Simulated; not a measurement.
**Electron scattering at the Σ3 (111) boundary in fcc Cu**

How much does the Σ3 (111) boundary in fcc Cu reflect electrons?

Method: plane-wave DFT, PBEsol, PAW files; relaxation of a bicrystal slab with its lowest layers held; PAW set soft_1, in the first sound run; inputs show where later runs differ.

## 1. The structure

The cell holds 10 atoms: 10 Cu. Cell: a = 2.556 Å, b = 2.556 Å, c = 29.784 Å, α = 90.0°, β = 90.0°, γ = 120.0°. It derives from Cu. built on the (1 1 1) plane; 1 overlapping atoms removed and the grains opened by 0 Å. Vacuum lies along c.

## 2. Relaxing the bicrystal

The boundary is built by mirroring the lower grain in the boundary plane and removing any atoms that overlap. A thin bicrystal slab is relaxed first, with the lowest layers held and the upper grain free to shift and open.

The input, input.yaml:

```yaml
crystal:
  lattice:
    - [2.5561627297, 0.0, 0.0]
    - [-1.2780813649, 2.2137018601, 0.0]
    - [0.0, 0.0, 29.7838831619]
  atoms:
    - { symbol: Cu, position: [0.6666666666, 0.3333333333, 0.1678760279] }
    - { symbol: Cu, position: [0.9999999999, 1.0, 0.2379507766] }
    - { symbol: Cu, position: [0.3333333333, 0.6666666666, 0.3080255254] }
    - { symbol: Cu, position: [0.6666666666, 0.3333333333, 0.3781002741] }
    - { symbol: Cu, position: [0.0, 0.0, 0.4481750228] }
    - { symbol: Cu, position: [0.6666666666, 0.3333333333, 0.5182497716] }
    - { symbol: Cu, position: [0.3333333333, 0.6666666666, 0.5883245203] }
    - { symbol: Cu, position: [0.9999999999, 1.0, 0.6583992691] }
    - { symbol: Cu, position: [0.6666666666, 0.3333333333, 0.7284740178] }
    - { symbol: Cu, position: [0.3333333332, 0.6666666666, 0.7985487665] }
kpoints:
  mp_grid: { grid: [10, 10, 1] }
hamiltonian:
  xc: pbesol
  pseudopotentials: { kind: paw, paw: { folder: soft_1 }, xc_functional: pbe }
scf:
  occupations: { method: fermi_dirac, width: 0.1 }
relax:
  f_tol: 0.03
  max_steps: 80
  constraints: [{ sites: [0, 1] }]
```

The run is started by

```sh
> dft run input.yaml --threads 4 --pin off --max-ram 15360MiB --backend cpu --events-out ev --progress --plain --runs-dir out
```

Numbers of over 12 decimals in the logs are rounded to 6 here.

The program printed:

```text
Engine: dft, aarch64-unknown-linux-gnu
Pseudopotentials: kind: paw
Pseudopotential: Cu, paw, valence charge 19, recommended cutoff 420 eV (normal), soft_1/Cu.paw
Functional definition: PBEsol
  exchange = pbesol_x
  correlation = pbesol_c
Crystal: 10 atoms, lattice volume = 168.535 Å³
Basis set: ecut = 420 eV, 3357 PW (Γ), exchange–correlation on 36×36×400 points (8 copies of the dense FFT grid, shifted against one another)
Bands: 114, of which v1, the nominal top of the filled ones, is band 95 counted from 1 (94 counted from 0)
Symmetry: 6 space group operations
Space group: P3m1 (ITA 156), of the structure as read, at distance tolerance 5.5e-5 Å
k-points: 14 of 100 (time reversal used)
Non-local potential: Cu, projectors of the file, l = 0: 3, l = 1: 2, l = 2: 3, l = 3: 1
PAW form: soft (Blöchl's): semilocal exchange-correlation on the pseudo side does not see the compensation charge
PAW frozen core: Cu, regenerated for the run's functional, and the local potential with it (the file was generated under x = pbe(κ = 0.804, μ = 0.219515), c = pbe(β = 0.066725))
PAW one-centre angular grid: Cu, 590 points (default); XC on 64 Gauss nodes
Initial density: superposition of atomic densities (neutral atoms: chi_scale 0, normalization atom)
Initial wavefunctions: pseudopotential atomic-orbital guess
Functional: x = pbesol(κ = 0.804, μ = 0.123457), c = pbesol(β = 0.046)
SCF iter   1: F=—  HF=-65897.039762 eV  |F-HF|=—  |Δ(HF+E_count)|=         —  Δρ=2.43e-1  dr2=5.94e1  ethr=3.10e-3  ⟨swp⟩=5.6  Hψ=5634  notcnv=0  defer=42
preconditioner: auto → LDOS  [metal: Δε(μ)=0.040 eV  Ē_g=8.572 eV  σ=0.100 eV  W_gap=0.10  n_scr=26 (ndim 8)  ℏωp=30.0 eV  f_vac=0.285  D(μ)=5.34/eV (n_scr^D=22)  β→1.0]
SCF iter   2: F=—  HF=-65963.476277 eV  |F-HF|=—  |Δ(HF+E_count)|=    6.64e1  Δρ=4.93e-1  dr2=2.24e2  ethr=3.10e-3  ⟨swp⟩=4.0  Hψ=5224  notcnv=0  defer=114  recentre
SCF iter   3: F=—  HF=-65887.126443 eV  |F-HF|=—  |Δ(HF+E_count)|=    7.63e1  Δρ=5.52e-2  dr2=3.46e0  ethr=3.10e-3  ⟨swp⟩=4.0  Hψ=4492  notcnv=0  defer=115
SCF iter   4: F=—  HF=-65886.597415 eV  |F-HF|=—  |Δ(HF+E_count)|=   5.29e-1  Δρ=2.31e-2  dr2=5.03e-1  ethr=1.82e-3  ⟨swp⟩=2.1  Hψ=2690  notcnv=0  defer=113
SCF iter   5: F=—  HF=-65886.508974 eV  |F-HF|=—  |Δ(HF+E_count)|=   8.84e-2  Δρ=6.28e-3  dr2=3.80e-2  ethr=2.65e-4  ⟨swp⟩=2.0  Hψ=2703  notcnv=0  defer=113
SCF iter   6: F=—  HF=-65886.511081 eV  |F-HF|=—  |Δ(HF+E_count)|=   2.11e-3  Δρ=2.30e-3  dr2=5.22e-3  ethr=2.00e-5  ⟨swp⟩=2.0  Hψ=2353  notcnv=0  defer=113
SCF iter   7: F=—  HF=-65886.512001 eV  |F-HF|=—  |Δ(HF+E_count)|=   9.20e-4  Δρ=8.35e-4  dr2=6.81e-4  ethr=2.75e-6  ⟨swp⟩=2.0  Hψ=2225  notcnv=0  defer=113
SCF iter   8: F=—  HF=-65886.512596 eV  |F-HF|=—  |Δ(HF+E_count)|=   5.95e-4  Δρ=4.30e-4  dr2=3.95e-4  ethr=3.58e-7  ⟨swp⟩=2.2  Hψ=2342  notcnv=0  defer=113
SCF iter   9: F=—  HF=-65886.512580 eV  |F-HF|=—  |Δ(HF+E_count)|=   1.65e-5  Δρ=2.06e-4  dr2=1.25e-4  ethr=2.08e-7  ⟨swp⟩=1.9  Hψ=1835  notcnv=0  defer=113
SCF iter  10: F=-65886.512563 eV  HF=-65886.512572 eV  |F-HF|=9.24e-6  |Δ(HF+E_count)|=   7.49e-6  Δρ=7.15e-5  dr2=1.42e-5  ethr=1.18e-8  ⟨swp⟩=3.3  Hψ=5513  notcnv=0
SCF 1 converged in 10 iterations: F = -65886.512563 eV  dr2 = 1.42e-5
  greatest PAW one-centre occupation: 1.000 electrons in one spin orbital (limit 2), on the Cu atom at site 0 (counted from 0), in its partial waves of l = 0
relax step   1: F+E_penalty+E_count = -65886.51256278 eV  Δ(F+E_penalty+E_count) = +0.000e0 eV  max|allowed force component| = 3.096e-1 eV/Å  Δτ_max = 0.0000 Å  (10 SCF iters, dr2 threshold 2.25e-5 eV, accepted)
Initial density: handed on by an earlier stage of this run
Initial wavefunctions: those handed on with the density
iter 1 solved again at ethr=8.23e-4 eV; its pass at ethr=3.10e-3 eV (dr2=1.56e0 eV) is discarded
SCF iter   1: F=—  HF=-65886.780733 eV  |F-HF|=—  |Δ(HF+E_count)|=         —  Δρ=2.92e-2  dr2=1.58e0  ethr=8.23e-4  ⟨swp⟩=1.0  Hψ=6798  notcnv=0  defer=87
preconditioner: auto → LDOS  [metal: Δε(μ)=0.039 eV  Ē_g=9.532 eV  σ=0.100 eV  W_gap=0.10  n_scr=26 (ndim 8)  ℏωp=30.0 eV  f_vac=0.290  D(μ)=3.46/eV (n_scr^D=18)  β→1.0]
SCF iter   2: F=—  HF=-65886.941559 eV  |F-HF|=—  |Δ(HF+E_count)|=   1.61e-1  Δρ=4.09e-2  dr2=1.80e0  ethr=8.23e-4  ⟨swp⟩=3.4  Hψ=3011  notcnv=0  defer=87
SCF iter   3: F=—  HF=-65886.564796 eV  |F-HF|=—  |Δ(HF+E_count)|=   3.77e-1  Δρ=4.56e-3  dr2=3.67e-1  ethr=8.23e-4  ⟨swp⟩=2.0  Hψ=2857  notcnv=0  defer=121
SCF iter   4: F=—  HF=-65886.559484 eV  |F-HF|=—  |Δ(HF+E_count)|=   5.31e-3  Δρ=2.25e-3  dr2=6.21e-3  ethr=1.93e-4  ⟨swp⟩=1.9  Hψ=1624  notcnv=0  defer=121
SCF iter   5: F=—  HF=-65886.559847 eV  |F-HF|=—  |Δ(HF+E_count)|=   3.64e-4  Δρ=2.76e-3  dr2=8.45e-3  ethr=3.27e-6  ⟨swp⟩=3.0  Hψ=3288  notcnv=0  defer=121
SCF iter   6: F=—  HF=-65886.558709 eV  |F-HF|=—  |Δ(HF+E_count)|=   1.14e-3  Δρ=5.15e-4  dr2=1.73e-3  ethr=3.27e-6  ⟨swp⟩=2.0  Hψ=2275  notcnv=0  defer=121
SCF iter   7: F=—  HF=-65886.558914 eV  |F-HF|=—  |Δ(HF+E_count)|=   2.05e-4  Δρ=6.48e-4  dr2=5.53e-4  ethr=9.08e-7  ⟨swp⟩=2.1  Hψ=2189  notcnv=0  defer=121
SCF iter   8: F=—  HF=-65886.558826 eV  |F-HF|=—  |Δ(HF+E_count)|=   8.82e-5  Δρ=1.64e-4  dr2=4.45e-5  ethr=2.91e-7  ⟨swp⟩=2.0  Hψ=2476  notcnv=0  defer=121
SCF iter   9: F=-65886.558831 eV  HF=-65886.558831 eV  |F-HF|=2.24e-7  |Δ(HF+E_count)|=   5.20e-6  Δρ=3.88e-5  dr2=3.88e-6  ethr=3.15e-9  ⟨swp⟩=3.1  Hψ=6412  notcnv=0
SCF 2 converged in 9 iterations: F = -65886.558831 eV  dr2 = 3.88e-6
relax step   2: F+E_penalty+E_count = -65886.55883102 eV  Δ(F+E_penalty+E_count) = -4.627e-2 eV  max|allowed force component| = 2.002e-1 eV/Å  Δτ_max = 0.1918 Å  (9 SCF iters, dr2 threshold 5.99e-6 eV, accepted)
iter 1 solved again at ethr=6.45e-4 eV; its pass at ethr=3.10e-3 eV (dr2=1.23e0 eV) is discarded
SCF iter   1: F=—  HF=-65886.763538 eV  |F-HF|=—  |Δ(HF+E_count)|=         —  Δρ=2.69e-2  dr2=1.28e0  ethr=6.45e-4  ⟨swp⟩=1.1  Hψ=6406  notcnv=0  defer=104
preconditioner: auto → LDOS  [metal: Δε(μ)=0.107 eV  Ē_g=9.631 eV  σ=0.100 eV  W_gap=0.25  n_scr=26 (ndim 8)  ℏωp=30.0 eV  f_vac=0.297  D(μ)=3.25/eV (n_scr^D=16)  β→1.0]
SCF iter   2: F=—  HF=-65886.905093 eV  |F-HF|=—  |Δ(HF+E_count)|=   1.42e-1  Δρ=3.73e-2  dr2=1.51e0  ethr=6.45e-4  ⟨swp⟩=2.9  Hψ=3065  notcnv=0  defer=104
SCF iter   3: F=—  HF=-65886.588586 eV  |F-HF|=—  |Δ(HF+E_count)|=   3.17e-1  Δρ=3.50e-3  dr2=2.50e-1  ethr=6.45e-4  ⟨swp⟩=2.0  Hψ=3193  notcnv=0  defer=121
SCF iter   4: F=—  HF=-65886.584333 eV  |F-HF|=—  |Δ(HF+E_count)|=   4.25e-3  Δρ=2.68e-3  dr2=7.24e-3  ethr=1.32e-4  ⟨swp⟩=1.7  Hψ=1859  notcnv=0  defer=121
SCF iter   5: F=—  HF=-65886.584760 eV  |F-HF|=—  |Δ(HF+E_count)|=   4.27e-4  Δρ=3.02e-3  dr2=9.41e-3  ethr=3.81e-6  ⟨swp⟩=3.0  Hψ=3256  notcnv=0  defer=121
SCF iter   6: F=—  HF=-65886.583287 eV  |F-HF|=—  |Δ(HF+E_count)|=   1.47e-3  Δρ=5.35e-4  dr2=1.33e-3  ethr=3.81e-6  ⟨swp⟩=2.0  Hψ=2190  notcnv=0  defer=121
SCF iter   7: F=—  HF=-65886.583449 eV  |F-HF|=—  |Δ(HF+E_count)|=   1.61e-4  Δρ=6.70e-4  dr2=7.12e-4  ethr=7.01e-7  ⟨swp⟩=2.0  Hψ=2356  notcnv=0  defer=121
SCF iter   8: F=—  HF=-65886.583373 eV  |F-HF|=—  |Δ(HF+E_count)|=   7.62e-5  Δρ=1.81e-4  dr2=4.30e-5  ethr=3.75e-7  ⟨swp⟩=2.0  Hψ=2182  notcnv=0  defer=121
SCF iter   9: F=—  HF=-65886.583369 eV  |F-HF|=—  |Δ(HF+E_count)|=   4.03e-6  Δρ=4.25e-5  dr2=3.02e-6  ethr=2.26e-8  ⟨swp⟩=2.4  Hψ=2375  notcnv=0  defer=121
SCF iter  10: F=-65886.583371 eV  HF=-65886.583371 eV  |F-HF|=5.57e-7  |Δ(HF+E_count)|=   1.90e-6  Δρ=2.15e-5  dr2=8.70e-7  ethr=1.32e-9  ⟨swp⟩=4.0  Hψ=5038  notcnv=0
SCF 3 converged in 10 iterations: F = -65886.583371 eV  dr2 = 8.70e-7
relax step   3: F+E_penalty+E_count = -65886.58337114 eV  Δ(F+E_penalty+E_count) = -2.454e-2 eV  max|allowed force component| = 4.871e-2 eV/Å  Δτ_max = 0.1923 Å  (10 SCF iters, dr2 threshold 2.50e-6 eV, accepted)
iter 1 solved again at ethr=7.26e-4 eV; its pass at ethr=3.10e-3 eV (dr2=1.38e0 eV) is discarded
SCF iter   1: F=—  HF=-65886.827939 eV  |F-HF|=—  |Δ(HF+E_count)|=         —  Δρ=2.79e-2  dr2=1.37e0  ethr=7.26e-4  ⟨swp⟩=1.1  Hψ=6588  notcnv=0  defer=103
preconditioner: auto → LDOS  [metal: Δε(μ)=0.119 eV  Ē_g=9.660 eV  σ=0.100 eV  W_gap=0.27  n_scr=26 (ndim 8)  ℏωp=30.0 eV  f_vac=0.302  D(μ)=3.20/eV (n_scr^D=16)  β→1.0]
SCF iter   2: F=—  HF=-65886.909771 eV  |F-HF|=—  |Δ(HF+E_count)|=   8.18e-2  Δρ=3.77e-2  dr2=1.44e0  ethr=7.23e-4  ⟨swp⟩=3.1  Hψ=2822  notcnv=0  defer=103
SCF iter   3: F=—  HF=-65886.616308 eV  |F-HF|=—  |Δ(HF+E_count)|=   2.93e-1  Δρ=1.15e-2  dr2=4.38e-1  ethr=7.23e-4  ⟨swp⟩=2.0  Hψ=2805  notcnv=0  defer=123
SCF iter   4: F=—  HF=-65886.594813 eV  |F-HF|=—  |Δ(HF+E_count)|=   2.15e-2  Δρ=4.68e-3  dr2=2.43e-2  ethr=2.31e-4  ⟨swp⟩=1.4  Hψ=1562  notcnv=0  defer=123
SCF iter   5: F=—  HF=-65886.589643 eV  |F-HF|=—  |Δ(HF+E_count)|=   5.17e-3  Δρ=9.37e-4  dr2=1.91e-3  ethr=1.28e-5  ⟨swp⟩=2.6  Hψ=2643  notcnv=0  defer=123
SCF iter   6: F=—  HF=-65886.589751 eV  |F-HF|=—  |Δ(HF+E_count)|=   1.08e-4  Δρ=4.16e-4  dr2=1.27e-3  ethr=1.01e-6  ⟨swp⟩=2.0  Hψ=2214  notcnv=0  defer=123
SCF iter   7: F=—  HF=-65886.590038 eV  |F-HF|=—  |Δ(HF+E_count)|=   2.87e-4  Δρ=2.16e-4  dr2=8.90e-5  ethr=6.69e-7  ⟨swp⟩=1.5  Hψ=1527  notcnv=0  defer=123
SCF iter   8: F=—  HF=-65886.590030 eV  |F-HF|=—  |Δ(HF+E_count)|=   8.65e-6  Δρ=9.91e-5  dr2=2.42e-5  ethr=4.69e-8  ⟨swp⟩=2.0  Hψ=2599  notcnv=0  defer=123
SCF iter   9: F=—  HF=-65886.590037 eV  |F-HF|=—  |Δ(HF+E_count)|=   6.94e-6  Δρ=3.73e-5  dr2=4.86e-6  ethr=1.28e-8  ⟨swp⟩=1.9  Hψ=1820  notcnv=0  defer=123
SCF iter  10: F=—  HF=-65886.590038 eV  |F-HF|=—  |Δ(HF+E_count)|=   1.97e-6  Δρ=1.46e-5  dr2=5.27e-7  ethr=2.56e-9  ⟨swp⟩=1.9  Hψ=1829  notcnv=0  defer=123
SCF iter  11: F=-65886.590039 eV  HF=-65886.590039 eV  |F-HF|=6.69e-10  |Δ(HF+E_count)|=   3.80e-7  Δρ=4.40e-6  dr2=4.00e-8  ethr=5.26e-11  ⟨swp⟩=3.2  Hψ=6166  notcnv=0
SCF 4 converged in 11 iterations: F = -65886.590039 eV  dr2 = 4.00e-8
relax step   4: F+E_penalty+E_count = -65886.59003887 eV  Δ(F+E_penalty+E_count) = -6.668e-3 eV  max|allowed force component| = 2.261e-2 eV/Å  Δτ_max = 0.1566 Å  (11 SCF iters, accepted)
SCF converged after 11 iterations
Free energy (F): -65886.590039 eV
Harris-Foulkes:  -65886.590039 eV  (|F-HF|=6.69e-10)
Internal energy: -65886.483716 eV  (E = F + TS)
E sigma→0 (E₀):  -65886.536877 eV
Entropy (-TS):   -0.106323 eV (-10.632 meV/atom)
Fermi energy:    9.898253 eV
--- Per-component energies (eV) ---
  E_band       = -4878.409594
  E_kinetic    = 2623.452832
  E_local      = -342924.080340  (includes V_loc(G=0)·N_el)
  E_nonlocal   = 8912.293710
  E_hartree    = 167397.848732
  E_xc         = -686.629450
  E_vxc        = -889.910722  (∫ρ·V_xc dr)
  E_paw        = -17785.670608  (= ΣΔE_a)
  E_vpaw       = -7395.818829  (= ΣTr[D̂ρ^β])
  E_aug_tail   = 0.009659  (compensation charges beyond the density's cutoff)
  E_ewald      = 116574.229723
  E_core_change = 2.062027  (= ΣΔE_core)
  E_smearing   = -0.106323  (= −TS)
  E_closure    = 0.000000  (closes the sum)
  Σ components = -65886.590039   (vs F -65886.590039, Δ=0.00e0)
--- Forces (eV/Å), atoms counted from 1 ---
  atom   1  Cu     0.00000000    -0.00000000     0.29267071
  atom   2  Cu    -0.00000000    -0.00000000    -0.30682754
  atom   3  Cu     0.00000000     0.00000000    -0.01182600
  atom   4  Cu     0.00000000     0.00000000    -0.00512792
  atom   5  Cu    -0.00000000     0.00000000     0.00157060
  atom   6  Cu     0.00000000     0.00000000     0.01213350
  atom   7  Cu     0.00000000    -0.00000000     0.00660946
  atom   8  Cu     0.00000000     0.00000000     0.02261158
  atom   9  Cu    -0.00000000    -0.00000000     0.00356825
  atom  10  Cu     0.00000000    -0.00000000    -0.01539352
  max |Σ_I F_I| component: 1.09e-5 eV/Å
--- Relaxed structure (4 steps of the walk, 4 accepted, 0 SCFs on fresh bases) ---
  F+E_penalty+E_count = -65886.59003887 eV   max|allowed force component| = 2.261e-2 eV/Å
  atoms:
    - { symbol: Cu, position: [0.666667, 0.333333, 0.1678760279] }
    - { symbol: Cu, position: [1.0, 1.000000, 0.237951] }
    - { symbol: Cu, position: [0.333333, 0.666667, 0.305467] }
    - { symbol: Cu, position: [0.666667, 0.333333, 0.373336] }
    - { symbol: Cu, position: [-2.93332996199775e-17, -1.5075621354688994e-17, 0.441290] }
    - { symbol: Cu, position: [0.666667, 0.333333, 0.509398] }
    - { symbol: Cu, position: [0.333333, 0.666667, 0.577223] }
    - { symbol: Cu, position: [1.0, 1.000000, 0.645261] }
    - { symbol: Cu, position: [0.666667, 0.333333, 0.713067] }
    - { symbol: Cu, position: [0.333333, 0.666667, 0.780655] }
```

The job ended after 42 s (4 threads of Arm Neoverse V1, shared host; peak memory 0.72 GiB).

The steps of the relaxation:

| step | energy less that of the first step (eV) | largest force component (eV/Å) |
| --- | --- | --- |
| 1 | 0.0000 | 0.3096 |
| 2 | -0.0463 | 0.2002 |
| 3 | -0.0708 | 0.0487 |
| 4 | -0.0775 | 0.0226 |

Forces are held to the 6 operations that the run works with; a distortion that breaks them can't arise in this run.

The atoms that moved most (Å):

| atom | dx | dy | dz | length |
| --- | --- | --- | --- | --- |
| Cu10 | 0.000 | 0.000 | -0.533 | 0.533 |
| Cu9 | 0.000 | 0.000 | -0.459 | 0.459 |
| Cu8 | 0.000 | 0.000 | -0.391 | 0.391 |
| Cu7 | 0.000 | 0.000 | -0.331 | 0.331 |
| Cu6 | 0.000 | 0.000 | -0.264 | 0.264 |
| Cu5 | 0.000 | 0.000 | -0.205 | 0.205 |
| Cu4 | 0.000 | 0.000 | -0.142 | 0.142 |
| Cu3 | 0.000 | 0.000 | -0.076 | 0.076 |

The relaxed structure:

```cif
data_structure
_symmetry_space_group_name_H-M 'P 1'
_symmetry_Int_Tables_number 1
_cell_length_a 2.5562
_cell_length_b 2.5562
_cell_length_c 29.7839
_cell_angle_alpha 90.000
_cell_angle_beta 90.000
_cell_angle_gamma 120.000
_cell_volume 168.53
loop_
_atom_site_label
_atom_site_type_symbol
_atom_site_fract_x
_atom_site_fract_y
_atom_site_fract_z
_atom_site_occupancy
Cu1 Cu 0.66667 0.33333 0.16788 1
Cu2 Cu 0.00000 0.00000 0.23795 1
Cu3 Cu 0.33333 0.66667 0.30547 1
Cu4 Cu 0.66667 0.33333 0.37334 1
Cu5 Cu 0.00000 0.00000 0.44129 1
Cu6 Cu 0.66667 0.33333 0.50940 1
Cu7 Cu 0.33333 0.66667 0.57722 1
Cu8 Cu 0.00000 0.00000 0.64526 1
Cu9 Cu 0.66667 0.33333 0.71307 1
Cu10 Cu 0.33333 0.66667 0.78065 1
```

This step gave:

```
free energy             : -65886.5900 eV
energy at zero smearing : -65886.5369 eV
Fermi energy            : 9.898 eV
```

The largest force component on a free atom ends at 0.023 eV/Å, under the tolerance of 0.03, after 4 steps.

(Continued in part 2 of 3.)

[Logs are printed without paths, hosts, clocks, repeated set-up lines and the standing remarks that a program may print on its own settings, such as how far it seeks lower states.]

[Hosts, paths, dates, database ids (printed as entryN), source tags and the programs' standing remarks are cut or masked in the printed files.]
